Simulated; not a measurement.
Computed results, one entry a study.

```json
{"subject": "Sc2TiSiPb: relaxing a made-up structure", "lattice_ang": [[-2.1926, 2.1926, 6.3543], [2.1926, -2.1926, 6.3543], [2.1926, 2.1926, -6.3543]], "atoms": [["Pb", 0.0646, 0.0646, 0.0], ["Ti", 0.5667, 0.5667, 0.0], ["Sc", 0.2519, 0.7519, 0.5], ["Sc", 0.7519, 0.2519, 0.5], ["Si", 0.3725, 0.3725, 0.0]], "method": "DFT, r2SCAN, plane-wave PAW, default files, scalar-relativistic, no spin, cell and ions relaxed at zero pressure", "program": "unnamed code", "settings": "cutoff 500 eV, 8×8×8 k-mesh, Fermi-Dirac occupations, smearing width 0.05 eV", "cost": "1 run, 2.5 min in all on 4 threads of Arm Neoverse V2, shared host (the runs of this entry)", "notes": "Spin-orbit coupling is left out, which can matter for elements this heavy. The runs have no spin, and magnetism wasn’t tested.", "results": {"space_group_relaxed": "I4mm", "conventional_cell": "a = 4.385, b = 4.385, c = 12.709 Å; α = 90.0°, β = 90.0°, γ = 90.0°", "volume_per_atom": "24.44 Å³ (guess 21.78)"}}
```

[Logs are printed without paths, hosts, clocks, repeated set-up lines and the standing remarks that a program may print on its own settings, such as how far it seeks lower states.]

[Hosts, paths, dates, database ids (printed as entryN), source tags and the programs' standing remarks are cut or masked in the printed files.]
